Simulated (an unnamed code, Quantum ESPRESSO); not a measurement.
# Equation of state of cubic perovskite SrHfO3

How stiff is cubic perovskite SrHfO3 under hydrostatic load? Each row scales the relaxed cell evenly and relaxes the atoms. The symmetry of the cell is held, so distortions that would lower it, which this phase may prefer, aren't tested. The phase is followed to these pressures whether or not it stays the stable one.

Calculated with the unnamed code, PBEsol, PAW files of the set soft_1, cutoff 600 eV, Fermi–Dirac smearing 0.02 eV, k-mesh 7×7×7, no spin polarisation, no spin-orbit coupling.

Reference cell, relaxed at zero pressure with PBEsol (Pm-3m): a = 4.1064 Å, b = 4.1064 Å, c = 4.1064 Å, α = 90.00°, β = 90.00°, γ = 90.00°.

```
atom       x       y       z
  Hf  0.5000  0.5000  0.5000
  Sr  0.0000  0.0000  0.0000
   O  0.5000  0.5000  0.0000
   O  0.5000  0.0000  0.5000
   O  0.0000  0.5000  0.5000
```

```
V (Å³/atom)    V/V0  P (GPa)  E − E0 (meV/atom)
    13.2952  0.9600    7.598               12.6
    13.5722  0.9800    3.591                3.0
    14.1262  1.0200   −3.253                2.9
    14.4032  1.0400   −6.168               11.1
    14.6802  1.0600   −8.790               24.0
```

V0 = 13.8492 Å³ an atom, where the residual pressure P0 is −0.013 GPa. **Question.** Fit the Birch–Murnaghan law and give the pressure and the energy at V = 13.0183 Å³ an atom, a row left out above.

With the Eulerian strain f = ½[(V0/V)^(2/3) − 1] and F = (P − P0)/[3f(1 + 2f)^(5/2)], the third-order law is the line F = B0 + (3/2) B0 (B′ − 4) f.

```csv
f,F (GPa)
0.01380,171.81
0.00678,171.32
−0.00656,170.21
−0.01290,169.72
−0.01905,169.23
```

A straight line through the 5 rows: the means are −0.003586 for f and 170.46 for F, Σ(Δx)² = 0.0007445 and ΣΔxΔy = 0.05904, so the slope is 0.05904/0.0007445 = 79.309 and the intercept 170.46 − (79.309)(−0.003586) = 170.74.

Hence B0 = 170.7 GPa and B′ = 4 + (79.3)/(1.5 × 170.7) = 4.31. For the withheld volume f = 0.02106, F = 172.41 GPa and P = 12.06 GPa, an extrapolation past the fitted rows. The run itself gives 12.06 GPa, so the estimate misses by 0.00 GPa, a rounding's worth.

Integrating the same law gives E − E0 = (9/2) B0 V0 f²[1 + (B′ − 4) f] + P0(V0 − V), with 1 GPa Å³ = 6.2415 meV: 29.6 meV an atom. The run itself gives 29.6 meV, so the estimate misses by 0.0 meV, a rounding's worth.

The same fit over all rows at other levels or in other programs gives B0 = 175 GPa with PBEsol (Quantum ESPRESSO, GBRV).

Wall times in the study that this comes from, which may hold more runs than are used here (PBEsol, SrHfO3, 5 atoms, k-mesh 7×7×7), on shared hosts:

| program | run | cutoff | hardware | runs | wall time |
| --- | --- | --- | --- | --- | --- |
| unnamed code | cell relaxation | 600 eV | 4 threads of Arm Neoverse V2 | 1 | 4.3 s |
| unnamed code | relaxation of atoms and bands | 600 eV | 4 threads of Arm Neoverse V2 | 7 | 4.1 to 5 s each |

[Logs are printed without paths, hosts, clocks, repeated set-up lines and the standing remarks that a program may print on its own settings, such as how far it seeks lower states.]

[This study's Quantum ESPRESSO runs used version 7.5.]
